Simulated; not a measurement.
**From PBEsol to G0W0: MgWSe2O (heterobilayer)**

Wanted: the fundamental gap of MgWSe2O (heterobilayer) with a many-body correction, and what it costs.

Program: an electronic-structure code. Level of theory: PBEsol, then G0W0 on it, plane waves, PAW. Results are calculated unless marked as measured.

### Step 1. The starting structure

The cell holds 5 atoms: 1 W, 2 Se, 1 Mg and 1 O. Cell: a = 3.257 Å, b = 3.257 Å, c = 35.800 Å, α = 90.0°, β = 90.0°, γ = 120.0°. Regions: layer 1 (WSe2), 3 atoms (1 W and 2 Se); layer 2 (MgO-hc), 2 atoms (1 Mg and 1 O). Vacuum lies along c.

The structure was relaxed with PBEsol-D3(BJ). The runs that relaxed it are not among those shown. Spin-orbit coupling is left out unless a step names it. The default PAW set here is soft_2. Its files were made with PBE. The Coulomb interaction is cut off across the vacuum.

### Step 2. The PBEsol band structure

Levels along a band path, at the cheap level, show where the edges lie and whether the meshes to come will hold them.

This step: DFT, PBEsol, plane waves, PAW.

The input, input.yaml:

```yaml
crystal:
  lattice:
    - [3.2572298394, 0.0, 0.0]
    - [-1.6286149197, 2.8208437869, 0.0]
    - [0.0, 0.0, 35.8]
  atoms:
    - { symbol: W, position: [0.3333333333, 0.6666666667, 0.4584223047] }
    - { symbol: Se, position: [0.6666666667, 0.3333333333, 0.505050868] }
    - { symbol: Se, position: [0.6666666667, 0.3333333333, 0.4116829868] }
    - { symbol: Mg, position: [0.6666666667, 0.3333333333, 0.5875681297] }
    - { symbol: O, position: [0.3333333333, 0.6666666667, 0.5883170132] }
  periodic: [true, true, false]
kpoints:
  mp_grid: { grid: [6, 6, 1] }
  band_path:
    path:
      - [0, 0, 0]
      - [0.5, 0, 0]
      - [0.3333333333333, 0.3333333333333, 0]
      - [0, 0, 0]
    npoints: 10
hamiltonian:
  xc: pbesol
scf:
  occupations: { method: fermi_dirac, width: 0.02 }
  n_extra_bands: 5
output:
  eigenvalues: true
  write_density: true
  write_potential: true
  elf: true
  volumetric_format: npy
```

The run is started by

```sh
$ dft run input.yaml --threads 4 --pin off --max-ram 17510MiB --backend cpu --events-out ev --progress --plain --runs-dir out
```

Numbers of over 12 decimals in the logs are rounded to 6 here.

The log of the run:

```text
scf.n_extra_bands = 5 over 31 filled bands (N_el = 62.0): the run solves 36 bands
Engine: dft, aarch64-unknown-linux-gnu
Pseudopotentials: kind: paw
Pseudopotential: W, paw, valence charge 14, recommended cutoff 420 eV (normal), W.paw
Pseudopotential: Se, paw, valence charge 16, recommended cutoff 420 eV (normal), Se.paw
Pseudopotential: Mg, paw, valence charge 10, recommended cutoff 420 eV (normal), Mg.paw
Pseudopotential: O, paw, valence charge 6, recommended cutoff 420 eV (normal), O.paw
Functional definition: PBEsol
  exchange = pbesol_x
  correlation = pbesol_c
Crystal: 5 atoms, lattice volume = 328.935 Å³
Basis set: ecut = 420 eV, 6563 PW (Γ)
Bands: 36, of which v1, the nominal top of the filled ones, is band 31 counted from 1 (30 counted from 0)
Symmetry: 6 space group operations
Space group: P3m1 (ITA 156), of the structure as read, at distance tolerance 6.9e-5 Å
k-points: 7 of 36 (time reversal used)
Non-local potential: W, projectors of the file, l = 0: 3, l = 1: 2, l = 2: 2, l = 3: 1
Non-local potential: Se, projectors of the file, l = 0: 2, l = 1: 2, l = 2: 3, l = 3: 1
Non-local potential: Mg, projectors of the file, l = 0: 3, l = 1: 2, l = 2: 1
Non-local potential: O, projectors of the file, l = 0: 2, l = 1: 2, l = 2: 1
PAW form: soft (Blöchl's): semilocal exchange-correlation on the pseudo side does not see the compensation charge
PAW frozen core: W, regenerated for the run's functional, and the local potential with it (the file was generated under x = pbe(κ = 0.804, μ = 0.219515), c = pbe(β = 0.066725))
PAW frozen core: Se, regenerated for the run's functional, and the local potential with it (the file was generated under x = pbe(κ = 0.804, μ = 0.219515), c = pbe(β = 0.066725))
PAW frozen core: Mg, regenerated for the run's functional, and the local potential with it (the file was generated under x = pbe(κ = 0.804, μ = 0.219515), c = pbe(β = 0.066725))
PAW frozen core: O, regenerated for the run's functional, and the local potential with it (the file was generated under x = pbe(κ = 0.804, μ = 0.219515), c = pbe(β = 0.066725))
PAW one-centre angular grid: W, 590 points (default); XC on 64 Gauss nodes
PAW one-centre angular grid: Se, 590 points (default); XC on 64 Gauss nodes
PAW one-centre angular grid: Mg, 110 points (default); XC on 64 Gauss nodes
PAW one-centre angular grid: O, 110 points (default); XC on 64 Gauss nodes
Initial density: superposition of atomic densities (neutral atoms: chi_scale 0, normalization atom), corrected by the library's trained network
Initial wavefunctions: pseudopotential atomic-orbital guess
Functional: x = pbesol(κ = 0.804, μ = 0.123457), c = pbesol(β = 0.046)
SCF iter   1: F=—  HF=-23581.563171 eV  |F-HF|=—  |Δ(HF+E_count)|=         —  Δρ=4.71e-3  dr2=1.03e-1  ethr=1.77e-3  ⟨swp⟩=16.6  Hψ=1569  notcnv=0
preconditioner: auto → Resta (q_TF=auto, 2.066 Å⁻¹)  ε∞=2.4  [insulator: Δε(μ)=1.733 eV  Ē_g=8.697 eV  σ=0.020 eV  W_gap=1.00  n_scr=22 (ndim 8)  ℏωp=10.4 eV  f_vac=0.725  D(μ)=0.00/eV (n_scr^D=0)  ε∞_Penn≈2.4  vacuum switching on, ρ_ref=5.5e-3 e/Å³]
SCF iter   2: F=—  HF=-23581.556528 eV  |F-HF|=—  |Δ(HF+E_count)|=   6.64e-3  Δρ=3.28e-3  dr2=1.27e-1  ethr=1.67e-4  ⟨swp⟩=4.3  Hψ=593  notcnv=0  defer=7
SCF iter   3: F=—  HF=-23581.544676 eV  |F-HF|=—  |Δ(HF+E_count)|=   1.19e-2  Δρ=1.15e-3  dr2=1.43e-2  ethr=1.67e-4  ⟨swp⟩=3.3  Hψ=373  notcnv=0  defer=7
SCF iter   4: F=—  HF=-23581.544593 eV  |F-HF|=—  |Δ(HF+E_count)|=   8.25e-5  Δρ=6.47e-4  dr2=2.29e-3  ethr=2.31e-5  ⟨swp⟩=2.9  Hψ=464  notcnv=0  defer=7
SCF iter   5: F=—  HF=-23581.545057 eV  |F-HF|=—  |Δ(HF+E_count)|=   4.64e-4  Δρ=3.27e-4  dr2=3.91e-4  ethr=3.70e-6  ⟨swp⟩=3.1  Hψ=441  notcnv=0  defer=7
SCF iter   6: F=—  HF=-23581.545164 eV  |F-HF|=—  |Δ(HF+E_count)|=   1.07e-4  Δρ=1.06e-4  dr2=3.50e-5  ethr=6.31e-7  ⟨swp⟩=3.0  Hψ=417  notcnv=0  defer=7
SCF iter   7: F=—  HF=-23581.545129 eV  |F-HF|=—  |Δ(HF+E_count)|=   3.49e-5  Δρ=2.92e-5  dr2=5.02e-6  ethr=5.64e-8  ⟨swp⟩=3.0  Hψ=480  notcnv=0  defer=7
SCF iter   8: F=—  HF=-23581.545130 eV  |F-HF|=—  |Δ(HF+E_count)|=   1.59e-6  Δρ=1.12e-5  dr2=5.11e-7  ethr=8.10e-9  ⟨swp⟩=2.9  Hψ=418  notcnv=0  defer=7
SCF iter   9: F=-23581.545131 eV  HF=-23581.545131 eV  |F-HF|=2.46e-8  |Δ(HF+E_count)|=   8.66e-7  Δρ=2.64e-6  dr2=3.58e-8  ethr=1.61e-10  ⟨swp⟩=15.1  Hψ=954  notcnv=0
SCF 1 converged in 9 iterations: F = -23581.545131 eV  dr2 = 3.58e-8
  greatest PAW one-centre occupation: 1.000 electrons in one spin orbital (limit 2), on the Mg atom at site 3 (counted from 0), in its partial waves of l = 1
NSCF: frozen V_eff on 31 k-points
WARN: The output density's exchange-correlation potential varies sharply where the density is thin. Do not read a vacuum level from v_tot or v_xc, or from such a field of the output density. On a cell that repeats whose density bears no net charge and no dipole along the vacuum's axis use v_es (v_loc + v_h of the components); under efield.dipole_correction with no amplitude use v_es + v_field, which holds any externa [...]
SCF converged after 9 iterations
Free energy (F): -23581.545131 eV
Harris-Foulkes:  -23581.545131 eV  (|F-HF|=2.46e-8)
Internal energy: -23581.545131 eV  (E = F + TS)
E sigma→0 (E₀):  -23581.545131 eV
Fermi energy:    -4.389018 eV
--- Per-component energies (eV) ---
  E_band       = -2164.261166
  E_kinetic    = 943.849130
  E_local      = -242073.386155  (includes V_loc(G=0)·N_el)
  E_nonlocal   = -1036.814699
  E_hartree    = 120161.989210
  E_xc         = -576.037921
  E_vxc        = -568.937064  (∫ρ·V_xc dr)
  E_paw        = -12605.019954  (= ΣΔE_a)
  E_vpaw       = 247.045745  (= ΣTr[D̂ρ^β])
  E_aug_tail   = 0.001190  (compensation charges beyond the density's cutoff)
  E_ewald      = 111601.541224
  E_core_change = 2.332843  (= ΣΔE_core)
  E_smearing   = -0.000000  (= −TS)
  E_closure    = 0.000000  (closes the sum)
  Σ components = -23581.545131   (vs F -23581.545131, Δ=0.00e0)
--- Band table (eV; the first three rows and the last of 7) ---
  k-point 0: bands = [... 27 lower, -6.4030, -5.9968, -5.9968, -5.5036, -2.1493, -2.1493, -1.9596, -1.9596, ... 1 higher]
  k-point 1: bands = [... 27 lower, -6.6096, -6.1889, -6.0553, -5.6794, -3.0611, -2.5974, -2.4288, -1.5408, ... 1 higher]
  k-point 2: bands = [... 27 lower, -6.5634, -6.4016, -6.1520, -5.9671, -3.0341, -2.8240, -1.9047, -0.8598, ... 1 higher]
  k-point 6: bands = [... 27 lower, -7.4196, -7.1019, -5.7345, -5.2386, -3.5019, -2.4743, -1.6771, -0.1429, ... 1 higher]
```

Run time: 7 s. Hardware: 4 threads of Arm Neoverse V1, shared host; peak memory 0.71 GiB; 26 s of CPU time.

This step gave:

* filled bands: 31
* gap: 1.724 eV
* valence top at: K
* conduction bottom at: k = (0.167, 0.167, 0.000)
* least direct gap: 1.737 eV
* cell height: 35.8 Å
* thickness between outer atoms: 6.323 Å
* ionisation potential (top face): 5.338 eV
* electron affinity (top face): 3.614 eV

The gap is indirect, with the least direct gap 0.012 eV higher.

The electronic bands at the labelled points (eV, zero at the top of the highest nominally filled band):

| point | band 28 | band 29 | band 30 | band 31 | band 32 | band 33 | band 34 | band 35 |
| --- | --- | --- | --- | --- | --- | --- | --- | --- |
| Γ | -1.16 | -0.76 | -0.76 | -0.27 | 3.09 | 3.09 | 3.28 | 3.28 |
| halfway | -1.53 | -1.09 | -0.87 | -0.75 | 1.99 | 2.52 | 2.89 | 4.11 |
| M | -1.06 | -1.02 | -0.80 | -0.62 | 2.58 | 2.89 | 3.78 | 4.48 |
| halfway | -2.15 | -1.36 | -0.56 | -0.38 | 2.32 | 3.16 | 3.35 | 4.45 |
| K | -2.18 | -1.86 | -0.50 | 0.00 | 1.74 | 2.76 | 3.56 | 5.10 |
| halfway | -1.41 | -1.04 | -0.88 | -0.70 | 1.72 | 2.57 | 2.69 | 4.36 |
| Γ | -1.16 | -0.76 | -0.76 | -0.27 | 3.09 | 3.09 | 3.28 | 3.28 |

Valence density in the ca plane at fractional y = 0.333, with atoms of Se and Mg within 0.2 Å of it. It is the smooth field of the valence electrons, not physical close to the nuclei.

Ten steps, logarithmic in the rise over the least value, from '0' (0 e/Å³) to '9' (32 e/Å³), each cell a mean:
```
00000000000000000012332111122332100012100000
00000000000000000136863111126863100047620000
00000000000000000148973111137984200169830000
00000000000000000136752111125763100046620000
00000000000000000012322111122321100011100000
00000000000000000001111122111110000011100000
00000000000000000000011122111000000011110000
00000000000000000001111122111110000011100000
```
Columns run along c (16.0 Å, from fractional 0.21 to 0.66 of the cell), rows up along a (3.3 Å). Atoms in or near the plane, at fractional coordinates: Se at (0.51, 0.67), Se at (0.41, 0.67), Mg at (0.59, 0.67).

ELF in the ca plane at fractional y = 0.333, with atoms of Se and Mg within 0.2 Å of it. It is the smooth field of the valence electrons, not physical close to the nuclei.

Values, 5 rows by 16 columns, each cell a mean:
```
0.03 0.38 0.80 0.69 0.48 0.37 0.68 0.77 0.18 0.18 0.11 0.04 0.00 0.00 0.00 0.00
0.06 0.57 0.86 0.35 0.50 0.39 0.38 0.77 0.29 0.33 0.20 0.01 0.00 0.00 0.00 0.00
0.03 0.39 0.81 0.69 0.49 0.37 0.68 0.77 0.18 0.20 0.12 0.04 0.00 0.00 0.00 0.00
0.00 0.05 0.28 0.44 0.27 0.25 0.43 0.29 0.14 0.52 0.43 0.10 0.01 0.00 0.00 0.00
0.00 0.04 0.26 0.42 0.25 0.24 0.41 0.27 0.14 0.54 0.45 0.11 0.01 0.00 0.00 0.00
```
Columns run along c (16.0 Å, from fractional 0.32 to 0.77 of the cell), rows up along a (3.3 Å). Atoms in or near the plane, at fractional coordinates: Se at (0.51, 0.67), Se at (0.41, 0.67), Mg at (0.59, 0.67).

### Step 3. One-shot GW

Now the one-shot GW correction: screening in the RPA, then the self-energy of the levels asked for.

This step: G0W0 on PBEsol, plane waves, PAW.

input.yaml, the sections that differ from step 2:

```yaml
kpoints:
  mp_grid: { grid: [6, 6, 1] }
scf:
  occupations: { method: fixed }
  convergence: { dr2_threshold: 1.0e-10 }
gw:
  n_empty_bands: 485
  ecut_chi: 75.0
  qp_bands: [v2, c2]
  qp_kpoints: band_edges
  screening: { model: contour_deformation }
# crystal, hamiltonian: as in step 2
# output: removed
```

The log of the run:

```text
[...]
Crystal: 5 atoms, lattice volume = 328.935 Å³
Basis set: ecut = 420 eV, 6563 PW (Γ)
Bands: 38, of which v1, the nominal top of the filled ones, is band 31 counted from 1 (30 counted from 0)
Symmetry: 6 space group operations
[...]
k-points: 7 of 36 (time reversal used)
[...]
SCF iter   1: F=—  HF=-23581.558079 eV  |F-HF|=—  |Δ(HF+E_count)|=         —  Δρ=4.48e-3  dr2=9.81e-2  ethr=1.77e-3  ⟨swp⟩=7.1  Hψ=1112  notcnv=0  defer=35
[...]
SCF iter  14: F=-23581.545131 eV  HF=-23581.545131 eV  |F-HF|=2.69e-10  |Δ(HF+E_count)|=  1.46e-10  Δρ=2.62e-8  dr2=1.63e-11  ethr=1.00e-12  ⟨swp⟩=1.7  Hψ=582  notcnv=0
SCF 1 converged in 14 iterations: F = -23581.545131 eV  dr2 = 1.63e-11
[...]
NSCF: frozen V_eff on 7 k-points
G₀W₀ screening: q 1/7
[... further progress lines ...]
SCF converged after 14 iterations
Free energy (F): -23581.545131 eV
[...]
Internal energy: -23581.545131 eV  (E = F + TS)
E sigma→0 (E₀):  -23581.545131 eV
Fermi energy:    -5.238676 eV
[...]
--- Band table (eV; the first three rows and the last of 7) ---
  k-point 0: bands = [... 27 lower, -6.4030, -5.9969, -5.9969, -5.5037, -2.1493, -2.1493, -1.9596 (-1.9596°), -1.9596 (-1.9596°), ... 3 higher]
  k-point 1: bands = [... 27 lower, -6.6097, -6.1889, -6.0554, -5.6795, -3.0611, -2.5974, -2.4288, -1.5408 (-1.5408°), ... 3 higher]
  k-point 2: bands = [... 27 lower, -6.5634, -6.4016, -6.1521, -5.9672, -3.0342, -2.8240, -1.9048, -0.8598, ... 3 higher]
  k-point 6: bands = [... 27 lower, -7.4197, -7.1020, -5.7346, -5.2387, -3.5020, -2.4743, -1.6772, -0.1429, ... 3 higher]
  ° read free of the cell's end (the report's vacuum.weakly_bound_levels)
--- G₀W₀: contour deformation, 7 samples at zero and on the imaginary axis and 1 off it, 36 q-points, 485 empty bands' worth ---
  eigenvalues of the whole cell's RPA ε∞ on this k-mesh (on a slab, of 1 + 4πα/V) = 1.2146, 3.8009, 3.8009; static W/v taken at q = 0 is 0.444464
  gw.qp_kpoints: band_edges: 7 of 7 stored k-points solved, in 1 pass; an edge of the gap read off the rows below is read off those points alone
    ik  band        ε_KS         Σx   Σc(E_QP)       V_xc       Z   E_QP_lin       E_QP  E_QP is
     0    30     -5.9969   -25.9255     5.0756   -20.0119  0.6842    -6.8716    -6.8349  root
     0    31     -5.5037   -19.3364     1.5354   -17.5023  0.7275    -5.8049    -5.8024  root
     0    32     -2.1493   -13.8111    -3.8207   -18.2852  0.7395    -1.4818    -1.4959  root
     0    33     -2.1493   -13.8111    -3.8207   -18.2852  0.7395    -1.4818    -1.4959  root
     1    30     -6.0554   -25.9077     5.0973   -19.9586  0.6830    -6.9461    -6.9072  root
     1    31     -5.6795   -20.5104     2.0226   -18.1428  0.7194    -6.0281    -6.0244  root
     1    32     -3.0611   -12.9728    -3.4936   -17.0122  0.7433    -2.5067    -2.5154  root
     1    33     -2.5974   -13.7613    -3.8770   -18.3266  0.7474    -1.8949    -1.9091  root
     2    30     -6.1521   -25.4617     4.8857   -19.7390  0.6850    -7.0265    -6.9891  root
     2    31     -5.9672   -22.8142     4.2950   -17.7505  0.6764    -6.7713    -6.7358  root
     2    32     -3.0342   -13.8395    -3.7455   -18.1662  0.7353    -2.4427    -2.4531  root
     2    33     -2.8240   -15.3317    -3.9472   -19.9349  0.7277    -2.1538    -2.1680  root
     3    30     -6.0351   -19.7278     2.2184   -17.1057  0.7357    -6.4437    -6.4388  root
     3    31     -5.8582   -23.4532     4.6526   -17.9868  0.6722    -6.7125    -6.6720  root
     3    32     -2.6566   -16.5901    -4.3826   -21.6937  0.7172    -1.9165    -1.9356  root
     3    33     -2.3473   -14.8280    -4.3646   -19.8243  0.7161    -1.6986    -1.7155  root
     4    30     -6.1194   -20.4931     2.3729   -17.7140  0.7080    -6.5320    -6.5256  root
     4    31     -5.9372   -21.5635     2.9576   -18.0903  0.7015    -6.4640    -6.4528  root
     4    32     -3.5142   -13.4516    -3.3331   -17.3227  0.7442    -2.9687    -2.9762  root
     4    33     -2.6708   -14.6149    -4.0592   -19.3083  0.7275    -2.0224    -2.0366  root
     5    30     -5.8663   -22.4973     3.9475   -17.8445  0.6831    -6.5984    -6.5717  root
     5    31     -5.7365   -19.5913     1.6179   -17.6925  0.7240    -6.0197    -6.0174  root
     5    32     -2.9957   -14.7806    -3.7185   -19.0987  0.7325    -2.3850    -2.3961  root
     5    33     -2.2840   -15.9623    -4.6070   -21.2696  0.7113    -1.5620    -1.5837  root
     6    30     -5.7346   -23.8522     4.7116   -18.3332  0.6738    -6.5801    -6.5420  root
     6    31     -5.2387   -18.5107     0.4619   -17.9591  0.7378    -5.3285    -5.3283  root
     6    32     -3.5020   -15.5949    -3.6511   -19.9086  0.7342    -2.8274    -2.8393  root
     6    33     -2.4743   -12.4831    -3.9802   -17.0797  0.7448    -1.8463    -1.8580  root
```

Elapsed: 6.2 min, on 4 threads; peak memory 5.3 GiB.

Numbers from this step:

- bands summed: 516
- plane waves in the screening matrix: 459
- q-points in the mesh: 36
- G0W0 gap on the mesh: 2.352 eV
- k of the valence top: 0.3333, 0.3333, 0
- k of the conduction bottom: 0.1667, 0.1667, 0
- starting gap on the mesh: 1.724 eV
- Z at the valence top: 0.7378
- Z at the conduction bottom: 0.7442
- least direct G0W0 gap on the computed points: 2.489 eV

The gap on the mesh goes from 1.72 eV to 2.35 eV, a correction of +0.63 eV. Between the two edge states, bare exchange in place of the xc potential would open the gap by 4.42 eV, and correlation takes back 3.79 eV.

(Continued in part 2 of 2.)

[Paths, hosts, dates, memory and timing lines, banners, echoed tables and standing remarks are left out of the program output.]

[Logs are printed without paths, hosts, clocks, repeated set-up lines and the standing remarks that a program may print on its own settings, such as how far it seeks lower states.]

[Runs of the session that timed out or met a known fault of the program may be left out.]

[Cells called generated may have been cut or substituted from an entry of the Crystallography Open Database or the Materials Project.]

[Hosts, paths, dates, database ids (printed as entryN), source tags and the programs' standing remarks are cut or masked in the printed files.]
